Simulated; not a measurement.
**Is SnBMo in the AlB2 type a stable metal?**

The plan: relax SnBMo in the AlB2 type, check its phonons, and, if the lattice is stable, compute its Eliashberg function and ρ(T).

Program: an electronic-structure code. Level of theory: DFT PBEsol, scalar-relativistic, plane waves, PAW; PAW set soft_1. Results are calculated unless marked as measured.

The structure was built from a prototype and need not be the compound's stable phase.

## Step 1: The starting structure

Symmetry: P-6m2, No. 187, hexagonal system. Conventional cell: a = 3.793 Å, b = 3.793 Å, c = 3.983 Å, α = 90.00°, β = 90.00°, γ = 120.00°. Nearest to Mo lie 6 B at 2.96 Å and 6 Sn at 2.96 Å. Nearest to B lie 3 Sn at 2.19 Å and 6 Mo at 2.96 Å. Nearest to Sn lie 3 B at 2.19 Å and 6 Mo at 2.96 Å. Farther neighbours are not listed.

## Step 2: Rough relaxation

Large forces or a large pressure at the start call for a first relaxation with loose thresholds.

input.yaml

```yaml
crystal:
  lattice:
    - [3.79317, 0.0, 0.0]
    - [-1.89658, 3.28498, 0.0]
    - [0.0, 0.0, 3.98283]
  atoms:
    - { symbol: Mo, position: [0.0, 0.0, 0.0] }
    - { symbol: B, position: [0.33333333, 0.66666667, 0.5] }
    - { symbol: Sn, position: [0.66666667, 0.33333333, 0.5] }
kpoints:
  mp_grid: { grid: [6, 6, 6] }
hamiltonian:
  xc: pbesol
  pseudopotentials: { kind: paw, paw: { folder: soft_1 }, xc_functional: pbe }
scf:
  occupations: { method: gaussian, width: 0.1 }
output:
  forces: true
  stress: true
  eigenvalues: true
relax:
  adjacent_minimum: "off"
  f_tol: 0.05
  max_steps: 80
  cell: { stress_tol: 0.5 }
```

On the command line:

```console
$ dft run input.yaml --threads 4 --pin off --max-ram 12288MiB --backend cpu --events-out ev --progress --plain --runs-dir out
```

Numbers of over 12 decimals in the logs are rounded to 6 here.

The log of the run:

```text
The last accepted step is kept in <dir> (removed where the run ends without a failure and the disk answers)
Engine: dft, aarch64-unknown-linux-gnu
Pseudopotentials: kind: paw
Pseudopotential: Mo, paw, valence charge 14, recommended cutoff 420 eV (normal), soft_1/Mo.paw
Pseudopotential: B, paw, valence charge 3, recommended cutoff 420 eV (normal), soft_1/B.paw
Pseudopotential: Sn, paw, valence charge 14, recommended cutoff 420 eV (normal), soft_1/Sn.paw
Functional definition: PBEsol
  exchange = pbesol_x
  correlation = pbesol_c
Crystal: 3 atoms, lattice volume = 49.628 Å³
Basis set: ecut = 420 eV, 985 PW (Γ), exchange–correlation on 54×54×54 points (8 copies of the dense FFT grid, shifted against one another)
Bands: 20, of which v1, the nominal top of the filled ones, is band 16 counted from 1 (15 counted from 0)
Symmetry: 12 space group operations
Space group: P-6m2 (ITA 187), of the structure as read, at distance tolerance 3.7e-5 Å
k-points: 28 of 216 (time reversal used)
Non-local potential: Mo, projectors of the file, l = 0: 3, l = 1: 2, l = 2: 2, l = 3: 1
Non-local potential: B, projectors of the file, l = 0: 2, l = 1: 2, l = 2: 1
Non-local potential: Sn, projectors of the file, l = 0: 2, l = 1: 2, l = 2: 2, l = 3: 1
PAW form: soft (Blöchl's): semilocal exchange-correlation on the pseudo side does not see the compensation charge
PAW frozen core: Mo, regenerated for the run's functional, and the local potential with it (the file was generated under x = pbe(κ = 0.804, μ = 0.219515), c = pbe(β = 0.066725))
PAW frozen core: B, regenerated for the run's functional, and the local potential with it (the file was generated under x = pbe(κ = 0.804, μ = 0.219515), c = pbe(β = 0.066725))
PAW frozen core: Sn, regenerated for the run's functional, and the local potential with it (the file was generated under x = pbe(κ = 0.804, μ = 0.219515), c = pbe(β = 0.066725))
PAW one-centre angular grid: Mo, 590 points (default); XC on 64 Gauss nodes
PAW one-centre angular grid: B, 110 points (default); XC on 64 Gauss nodes
PAW one-centre angular grid: Sn, 590 points (default); XC on 64 Gauss nodes
Initial density: superposition of atomic densities (chi_scale 0.1, normalization cell, long waves kept (reshape's long-wave potential 0.00 eV rms))
Initial wavefunctions: pseudopotential atomic-orbital guess
Functional: x = pbesol(κ = 0.804, μ = 0.123457), c = pbesol(β = 0.046)
SCF iter   1: F=—  HF=-10998.333063 eV  |F-HF|=—  |Δ(HF+E_count)|=         —  Δρ=1.18e-1  dr2=1.62e1  ethr=3.10e-3  ⟨swp⟩=5.9  Hψ=2678  notcnv=0
preconditioner: auto → Kerker (q_TF=auto, 2.522 Å⁻¹)  [metal: Δε(μ)=0.041 eV  Ē_g=14.359 eV  σ=0.100 eV  W_gap=0.23  n_scr=20 (ndim 8)  ℏωp=25.3 eV  f_vac=0.000  D(μ)=2.05/eV (n_scr^D=20)]
SCF iter   2: F=—  HF=-10995.775067 eV  |F-HF|=—  |Δ(HF+E_count)|=    2.56e0  Δρ=2.40e-2  dr2=1.60e-1  ethr=3.10e-3  ⟨swp⟩=3.0  Hψ=1406  notcnv=0  defer=4
SCF iter   3: F=—  HF=-10995.765863 eV  |F-HF|=—  |Δ(HF+E_count)|=   9.20e-3  Δρ=1.37e-2  dr2=5.73e-2  ethr=5.17e-4  ⟨swp⟩=2.0  Hψ=857  notcnv=0  defer=2
SCF iter   4: F=—  HF=-10995.761945 eV  |F-HF|=—  |Δ(HF+E_count)|=   3.92e-3  Δρ=4.70e-3  dr2=8.05e-3  ethr=1.85e-4  ⟨swp⟩=1.0  Hψ=558  notcnv=0  defer=2
SCF iter   5: F=—  HF=-10995.760136 eV  |F-HF|=—  |Δ(HF+E_count)|=   1.81e-3  Δρ=7.86e-4  dr2=2.82e-4  ethr=2.60e-5  ⟨swp⟩=2.4  Hψ=928  notcnv=0  defer=2
SCF iter   6: F=—  HF=-10995.760084 eV  |F-HF|=—  |Δ(HF+E_count)|=   5.22e-5  Δρ=1.35e-4  dr2=1.06e-5  ethr=9.11e-7  ⟨swp⟩=2.7  Hψ=948  notcnv=0  defer=2
SCF iter   7: F=—  HF=-10995.760093 eV  |F-HF|=—  |Δ(HF+E_count)|=   9.24e-6  Δρ=5.01e-5  dr2=1.24e-6  ethr=3.42e-8  ⟨swp⟩=2.5  Hψ=852  notcnv=0  defer=2
SCF iter   8: F=-10995.760093 eV  HF=-10995.760093 eV  |F-HF|=2.46e-8  |Δ(HF+E_count)|=   3.55e-7  Δρ=1.17e-5  dr2=7.80e-8  ethr=3.23e-10  ⟨swp⟩=4.4  Hψ=2544  notcnv=0
the search or the solves at the SCF's close seem to have found levels that the self-consistency loop had missed (the run counts 2). By its estimate they hold under 1e-12 electrons; where the run keeps them, the occupations were computed again with them
SCF 1 converged in 8 iterations: F = -10995.760093 eV  dr2 = 7.80e-8
  greatest PAW one-centre occupation: 0.998 electrons in one spin orbital (limit 2), on the Mo atom at site 0 (counted from 0), in its partial waves of l = 0
relax step   1: F+E_penalty+E_count = -10995.76009257 eV  Δ(F+E_penalty+E_count) = +0.000e0 eV  max|allowed force component| = 1.611e-16 eV/Å  Δτ_max = 0.0000 Å  P = -9.756 GPa  Ω = 49.628 Å³  (8 SCF iters, dr2 threshold 1.00e-7 eV, accepted)
Crystal: 3 atoms, lattice volume = 46.274 Å³
Basis set: ecut = 420 eV, 901 PW (Γ), exchange–correlation on 54×54×54 points (8 copies of the dense FFT grid, shifted against one another)
Initial density: handed on by an earlier stage of this run
Initial wavefunctions: those handed on with the density
iter 1 solved again at ethr=1.54e-4 eV; its pass at ethr=3.10e-3 eV (dr2=4.78e-2 eV) is discarded
SCF iter   1: F=—  HF=-10995.986693 eV  |F-HF|=—  |Δ(HF+E_count)|=         —  Δρ=7.94e-3  dr2=4.73e-2  ethr=1.54e-4  ⟨swp⟩=1.0  Hψ=3261  notcnv=0
preconditioner: auto → Kerker (q_TF=auto, 2.552 Å⁻¹)  [metal: Δε(μ)=0.027 eV  Ē_g=14.091 eV  σ=0.100 eV  W_gap=0.15  n_scr=20 (ndim 8)  ℏωp=26.2 eV  f_vac=0.000  D(μ)=3.75/eV (n_scr^D=40)]
SCF iter   2: F=—  HF=-10995.980522 eV  |F-HF|=—  |Δ(HF+E_count)|=   6.17e-3  Δρ=3.83e-3  dr2=1.32e-2  ethr=1.53e-4  ⟨swp⟩=1.0  Hψ=560  notcnv=0
SCF iter   3: F=—  HF=-10995.978239 eV  |F-HF|=—  |Δ(HF+E_count)|=   2.28e-3  Δρ=6.77e-4  dr2=2.18e-4  ethr=4.27e-5  ⟨swp⟩=2.0  Hψ=663  notcnv=0
SCF iter   4: F=—  HF=-10995.978208 eV  |F-HF|=—  |Δ(HF+E_count)|=   3.16e-5  Δρ=2.04e-4  dr2=2.46e-5  ethr=7.04e-7  ⟨swp⟩=2.4  Hψ=861  notcnv=0
SCF iter   5: F=—  HF=-10995.978202 eV  |F-HF|=—  |Δ(HF+E_count)|=   6.00e-6  Δρ=5.30e-5  dr2=1.51e-6  ethr=7.92e-8  ⟨swp⟩=2.5  Hψ=740  notcnv=0
SCF iter   6: F=-10995.978201 eV  HF=-10995.978201 eV  |F-HF|=4.22e-8  |Δ(HF+E_count)|=   4.24e-7  Δρ=1.09e-5  dr2=6.05e-8  ethr=9.68e-10  ⟨swp⟩=6.4  Hψ=2586  notcnv=0
SCF 2 converged in 6 iterations: F = -10995.978201 eV  dr2 = 6.05e-8
relax step   2: F+E_penalty+E_count = -10995.97820125 eV  Δ(F+E_penalty+E_count) = -2.181e-1 eV  max|allowed force component| = 2.662e-16 eV/Å  Δτ_max = 0.0000 Å  P = -2.387 GPa  Ω = 46.274 Å³  energy of the carried Pulay correction = +6.941e-4 eV  (6 SCF iters, dr2 threshold 3.00e-7 eV, accepted)
Crystal: 3 atoms, lattice volume = 44.355 Å³
[...]
relax step   5: F+E_penalty+E_count = -10996.46137263 eV  Δ(F+E_penalty+E_count) = -1.628e-1 eV  max|allowed force component| = 5.705e-17 eV/Å  Δτ_max = 0.0000 Å  P = +1.579 GPa  Ω = 43.014 Å³  energy of the carried Pulay correction = +1.392e-3 eV  (6 SCF iters, dr2 threshold 3.00e-7 eV, accepted)
relax step   6: F+E_penalty+E_count = -10996.56290313 eV  Δ(F+E_penalty+E_count) = -1.015e-1 eV  max|allowed force component| = 3.624e-17 eV/Å  Δτ_max = 0.0000 Å  P = +3.165 GPa  Ω = 42.362 Å³  energy of the carried Pulay correction = +1.533e-3 eV  (6 SCF iters, dr2 threshold 3.00e-7 eV, accepted)
relax step   7: F+E_penalty+E_count = -10996.63211708 eV  Δ(F+E_penalty+E_count) = -6.921e-2 eV  max|allowed force component| = 3.315e-17 eV/Å  Δτ_max = 0.0000 Å  P = +3.954 GPa  Ω = 42.460 Å³  energy of the carried Pulay correction = +1.497e-3 eV  (6 SCF iters, dr2 threshold 3.00e-7 eV, accepted)
relax step   8: F+E_penalty+E_count = -10996.55303776 eV  Δ(F+E_penalty+E_count) = +7.908e-2 eV  max|allowed force component| = 7.228e-17 eV/Å  Δτ_max = 0.0000 Å  P = +7.520 GPa  Ω = 42.368 Å³  energy of the carried Pulay correction = +1.505e-3 eV  (6 SCF iters, dr2 threshold 3.00e-7 eV, rejected (line search))
relax step   9: F+E_penalty+E_count = -10996.66651503 eV  Δ(F+E_penalty+E_count) = -3.440e-2 eV  max|allowed force component| = 2.159e-17 eV/Å  Δτ_max = 0.0000 Å  P = -2.363 GPa  Ω = 44.109 Å³  energy of the carried Pulay correction = +1.112e-3 eV  (7 SCF iters, accepted)
relax step  10: F+E_penalty+E_count = -10996.67439988 eV  Δ(F+E_penalty+E_count) = -7.885e-3 eV  max|allowed force component| = 5.050e-17 eV/Å  Δτ_max = 0.0000 Å  P = -0.238 GPa  Ω = 43.616 Å³  energy of the carried Pulay correction = +1.222e-3 eV  (6 SCF iters, dr2 threshold 3.00e-7 eV, accepted)
relax step  11: F+E_penalty+E_count = -10996.67474635 eV  Δ(F+E_penalty+E_count) = -3.465e-4 eV  max|allowed force component| = 1.496e-16 eV/Å  Δτ_max = 0.0000 Å  P = +0.296 GPa  Ω = 43.459 Å³  energy of the carried Pulay correction = +1.259e-3 eV  (6 SCF iters, dr2 threshold 3.00e-7 eV, accepted)
relax step  12: F+E_penalty+E_count = -10996.67920307 eV  Δ(F+E_penalty+E_count) = -4.457e-3 eV  max|allowed force component| = 1.449e-16 eV/Å  Δτ_max = 0.0000 Å  P = +0.442 GPa  Ω = 43.459 Å³  stress off target by 6.38e-1 GPa  SCF on the basis re-selected at this cell (its energy is not comparable with the rows above)  (6 SCF iters)
relax step  13: F+E_penalty+E_count = -10996.67948727 eV  Δ(F+E_penalty+E_count) = -2.842e-4 eV  max|allowed force component| = 6.476e-17 eV/Å  Δτ_max = 0.0000 Å  P = -0.005 GPa  Ω = 43.583 Å³  energy of the carried Pulay correction = -2.937e-5 eV  (6 SCF iters, dr2 threshold 3.00e-7 eV, accepted)
iter 1 solved again at ethr=1.10e-8 eV; its pass at ethr=3.10e-3 eV (dr2=3.40e-6 eV) is discarded
SCF iter   1: F=—  HF=-10996.679519 eV  |F-HF|=—  |Δ(HF+E_count)|=         —  Δρ=3.85e-6  dr2=8.17e-10  ethr=1.10e-8  ⟨swp⟩=3.8  Hψ=4500  notcnv=0
preconditioner: auto → none  [metal: Δε(μ)=0.056 eV  Ē_g=14.196 eV  σ=0.100 eV  W_gap=0.31  n_scr=8 (ndim 8)  ℏωp=27.0 eV  f_vac=0.000  D(μ)=2.93/eV (n_scr^D=32)]
SCF iter   2: F=—  HF=-10996.679513 eV  |F-HF|=—  |Δ(HF+E_count)|=   5.40e-6  Δρ=1.81e-6  dr2=1.82e-10  ethr=2.64e-12  ⟨swp⟩=3.0  Hψ=1106  notcnv=0
iter 3 did not close the SCF: its close was put off for the readings that it lacked (scf_convergence_deferred on its scf_iter line)
SCF iter   3: F=-10996.679513 eV  HF=-10996.679513 eV  |F-HF|=1.09e-11  |Δ(HF+E_count)|=  4.17e-10  Δρ=3.13e-7  dr2=1.04e-11  ethr=1.00e-12  ⟨swp⟩=2.2  Hψ=681  notcnv=0
iter 4 did not close the SCF: its close was put off for the readings that it lacked (scf_convergence_deferred on its scf_iter line)
SCF iter   4: F=-10996.679513 eV  HF=-10996.679513 eV  |F-HF|=1.82e-12  |Δ(HF+E_count)|=  1.46e-11  Δρ=6.54e-8  dr2=8.33e-13  ethr=1.00e-12  ⟨swp⟩=1.0  Hψ=560  notcnv=0
iter 5 did not close the SCF: its close was put off for the readings that it lacked (scf_convergence_deferred on its scf_iter line)
SCF iter   5: F=-10996.679513 eV  HF=-10996.679513 eV  |F-HF|=3.64e-12  |Δ(HF+E_count)|=    0.00e0  Δρ=1.42e-8  dr2=7.05e-14  ethr=1.00e-12  ⟨swp⟩=1.0  Hψ=560  notcnv=0
iter 6 did not close the SCF: its close was put off for the readings that it lacked (scf_convergence_deferred on its scf_iter line)
SCF iter   6: F=-10996.679513 eV  HF=-10996.679513 eV  |F-HF|=3.64e-12  |Δ(HF+E_count)|=    0.00e0  Δρ=1.89e-9  dr2=1.59e-15  ethr=1.00e-12  ⟨swp⟩=1.0  Hψ=560  notcnv=0
SCF iter   7: F=-10996.679513 eV  HF=-10996.679513 eV  |F-HF|=1.82e-12  |Δ(HF+E_count)|=  1.82e-12  Δρ=5.46e-10  dr2=6.09e-17  ethr=1.00e-12  ⟨swp⟩=1.0  Hψ=1232  notcnv=0
SCF 14 converged in 7 iterations: F = -10996.679513 eV  dr2 = 6.09e-17
relax step  14: F+E_penalty+E_count = -10996.67951345 eV  Δ(F+E_penalty+E_count) = -2.619e-5 eV  max|allowed force component| = 8.635e-17 eV/Å  Δτ_max = 0.0000 Å  P = -0.005 GPa  Ω = 43.583 Å³  stress off target by 1.75e-2 GPa  SCF on the basis re-selected at this cell (its energy is not comparable with the rows above)  (7 SCF iters)
basis re-selected at this cell: Δ(F+E_penalty+E_count) = -2.619e-5 eV, ΔP = +0.000 GPa vs the last step (what re-selecting the basis moved, of the pressure what is left beyond the Pulay correction that the steps carried, after the strain that the cell walked since its last selection, with what the two solves' SCF thresholds leave and, on support functions, any second-order correction that the steps lacked; it is no m [...]
SCF converged after 7 iterations
Free energy (F): -10996.679513 eV
Harris-Foulkes:  -10996.679513 eV  (|F-HF|=1.82e-12)
Internal energy: -10996.664858 eV  (E = F + TS)
E sigma→0 (E₀):  -10996.672186 eV
Entropy (-TS):   -0.014655 eV (-4.885 meV/atom)
Fermi energy:    16.692420 eV
--- Per-component energies (eV) ---
  E_band       = -91.453665
  E_kinetic    = 636.724205
  E_local      = -1818.779975  (includes V_loc(G=0)·N_el)
  E_nonlocal   = 310.008392
  E_hartree    = 803.694929
  E_xc         = -331.384681
  E_vxc        = -336.881522  (∫ρ·V_xc dr)
  E_paw        = -7527.487886  (= ΣΔE_a)
  E_vpaw       = -489.914956  (= ΣTr[D̂ρ^β])
  E_aug_tail   = 0.000333  (compensation charges beyond the density's cutoff)
  E_ewald      = -3069.949026
  E_core_change = 0.508850  (= ΣΔE_core)
  E_smearing   = -0.014655  (= −TS)
  E_closure    = 0.000000  (closes the sum)
  Σ components = -10996.679513   (vs F -10996.679513, Δ=0.00e0)
--- Forces (eV/Å), atoms counted from 1 ---
  atom   1  Mo    -0.00000000    -0.00000000    -0.00000000
  atom   2  B     -0.00000000    -0.00000000    -0.00000000
  atom   3  Sn     0.00000000     0.00000000     0.00000000
  max |Σ_I F_I| component: 3.70e-17 eV/Å
--- Stress (GPa, compression-positive) ---
        0.001397       0.000000       0.000000
        0.000000       0.001397      -0.000000
       -0.000000      -0.000000      -0.017525
  P = ⅓ Tr σ = -0.0049 GPa (-0.049 kbar)
--- Band table (eV; the first three rows and the last of 28) ---
  k-point 0: bands = [... 12 lower, 13.1985, 13.5619, 17.3064, 17.3064, 17.8573, 17.8573, 20.1788, 20.4100]
  k-point 1: bands = [... 12 lower, 13.8106, 14.0257, 15.4619, 15.4619, 18.1116, 19.1803, 19.1803, 20.6231]
  k-point 2: bands = [... 12 lower, 13.5697, 13.9022, 13.9022, 15.2475, 17.9856, 17.9856, 18.4108, 20.9692]
  k-point 27: bands = [... 12 lower, 12.9811, 13.3450, 16.5879, 16.6252, 17.5296, 17.6302, 17.8491, 20.8957]
--- Relaxed structure (12 steps of the walk, 11 accepted, 2 SCFs on fresh bases) ---
  F+E_penalty+E_count = -10996.67951345 eV   max|allowed force component| = 8.635e-17 eV/Å   (the final SCF, on the basis selected at the relaxed cell)
  cell:  # Å, volume = 43.5835 Å³
    - [4.262325, -3.243797134554801e-6, -1.2690010365884321e-17]
    - [-2.131159, 3.691283, 6.344996819216425e-18]
    - [-1.332451910857152e-17, 0, 2.770117]
  atoms:
    - { symbol: Mo, position: [0, 0, 0] }
    - { symbol: B, position: [0.333333, 0.666667, 0.5] }
    - { symbol: Sn, position: [0.666667, 0.333333, 0.5] }
```

Run time: 14 s. Hardware: 4 threads of Arm Neoverse V1, shared host; peak memory 0.45 GiB.

Step by step:

```csv
step,energy less that of the first step (eV),largest force component (eV/Å),pressure (GPa),volume (Å³)
1,0.0000,0.0000,-9.76,49.63
2,-0.2181,0.0000,-2.39,46.27
3,-0.3657,0.0000,1.97,44.35
4,-0.5385,0.0000,2.38,43.55
5,-0.7013,0.0000,1.58,43.01
6,-0.8028,0.0000,3.16,42.36
7,-0.8720,0.0000,3.95,42.46
8,-0.7929,0.0000,7.52,42.37
9,-0.9064,0.0000,-2.36,44.11
10,-0.9143,0.0000,-0.24,43.62
11,-0.9147,0.0000,0.30,43.46
12*,-0.9191,0.0000,0.44,43.46
13,-0.9194,0.0000,-0.01,43.58
14*,-0.9194,0.0000,0.00,43.58
```

Relaxation steps marked * repeat the geometry before them on a plane-wave basis chosen anew for their cell, so energy and pressure can jump there. Relaxation step 8 was tried and not accepted.

The run keeps the 12 symmetry operations that it works with, so distortions that break them were not tested.

```csv
cell as run,before,after,change
a (Å),3.793,4.262,+12.4 %
b (Å),3.793,4.262,+12.4 %
c (Å),3.983,2.770,-30.4 %
volume (Å³/atom),16.54,14.53,-12.2 %
```

Final coordinates:

```cif
data_structure
_symmetry_space_group_name_H-M 'P 1'
_symmetry_Int_Tables_number 1
_cell_length_a 4.2623
_cell_length_b 4.2623
_cell_length_c 2.7701
_cell_angle_alpha 90.000
_cell_angle_beta 90.000
_cell_angle_gamma 120.000
_cell_volume 43.58
loop_
_atom_site_label
_atom_site_type_symbol
_atom_site_fract_x
_atom_site_fract_y
_atom_site_fract_z
_atom_site_occupancy
Mo1 Mo 0.00000 0.00000 0.00000 1
B2 B 0.33333 0.66667 0.50000 1
Sn3 Sn 0.66667 0.33333 0.50000 1
```

This step gave:

```
pressure          : -0.004910 GPa
volume per atom   : 14.53 Å³/atom
metallic on mesh  : yes
gap on the k-mesh : 0 eV
```

The largest force is now zero by symmetry and the largest stress component 0.018 GPa.

## Step 3: Relaxing cell and atoms

The structure is brought to rest under this functional.

input.yaml, the sections that differ from step 2:

```yaml
crystal:
  lattice:
    - [4.2623245099, -3.2438e-06, 0.0]
    - [-2.1311594457, 3.6912829266, 0.0]
    - [0.0, 0.0, 2.7701169107]
  atoms:
    - { symbol: Mo, position: [0.0, 0.0, 0.0] }
    - { symbol: B, position: [0.3333333333, 0.6666666667, 0.5] }
    - { symbol: Sn, position: [0.6666666667, 0.3333333333, 0.5] }
kpoints:
  mp_grid: { grid: [9, 9, 10] }
relax:
  adjacent_minimum: "off"
  f_tol: 0.005
  max_steps: 80
  cell: { stress_tol: 0.05 }
# hamiltonian, scf, output: as in step 2
```

The log of the run:

```text
[the first part of the log is left out]
  E_paw        = -7527.316983  (= ΣΔE_a)
  E_vpaw       = -489.669561  (= ΣTr[D̂ρ^β])
  E_aug_tail   = 0.000326  (compensation charges beyond the density's cutoff)
  E_ewald      = -3059.642472
  E_core_change = 0.508850  (= ΣΔE_core)
  E_smearing   = -0.008954  (= −TS)
  E_closure    = -0.000000  (closes the sum)
  Σ components = -10996.656233   (vs F -10996.656233, Δ=0.00e0)
[...]
--- Stress (GPa, compression-positive) ---
       -0.015243       0.000000       0.000000
        0.000000      -0.015243       0.000000
        0.000000       0.000000      -0.016402
  P = ⅓ Tr σ = -0.0156 GPa (-0.156 kbar)
--- Band table (eV; the first three rows and the last of 72) ---
[...]
--- Relaxed structure (4 steps of the walk, 4 accepted, 1 SCFs on fresh bases) ---
[...]
cell:  # Å, volume = 43.8554 Å³
    - [4.301535, -3.2736619113591747e-6, 0.0]
    - [-2.150764, 3.725240, 0.0]
    - [0.0, 0.0, 2.736814]
  atoms:
    - { symbol: Mo, position: [0, 0, 0.0] }
    - { symbol: B, position: [0.333333, 0.666667, 0.5] }
    - { symbol: Sn, position: [0.666667, 0.333333, 0.5] }
```

Wall time 11 s (4 threads); peak memory 0.49 GiB.

Step by step:

```csv
step,energy less that of the first step (eV),largest force component (eV/Å),pressure (GPa),volume (Å³)
1,0.0000,0.0000,0.57,43.58
2,-0.0075,0.0000,0.04,43.83
3,-0.0075,0.0000,0.03,43.85
4,-0.0075,0.0000,-0.02,43.86
5,-0.0076,0.0000,-0.02,43.86
```

The log counts 1 steps on a newly chosen plane-wave basis, not all of them marked here; energy and pressure can jump at such steps.

```csv
"conventional cell, symmetrised",before,after,change
a (Å),4.262,4.302,+0.9 %
b (Å),4.262,4.302,+0.9 %
c (Å),2.770,2.737,-1.2 %
volume (Å³/atom),14.53,14.62,+0.6 %
```

The relaxed structure:

```xyz
3
Lattice="4.3015 0.0000 0.0000 -2.1508 3.7252 0.0000 0.0000 0.0000 2.7368" Properties=species:S:1:pos:R:3 pbc="T T T"
Mo    0.0000    0.0000    0.0000
B     0.0000    2.4835    1.3684
Sn    2.1508    1.2417    1.3684
```

This step gave:

```yaml
pressure: -0.01563 GPa
volume_per_atom: 14.62 Å³/atom
```

The largest force is now zero by symmetry and the largest stress component 0.016 GPa.

(Continued in part 2 of 3.)

[Logs are printed without paths, hosts, clocks, repeated set-up lines and the standing remarks that a program may print on its own settings, such as how far it seeks lower states.]

[Hosts, paths, dates, database ids (printed as entryN), source tags and the programs' standing remarks are cut or masked in the printed files.]
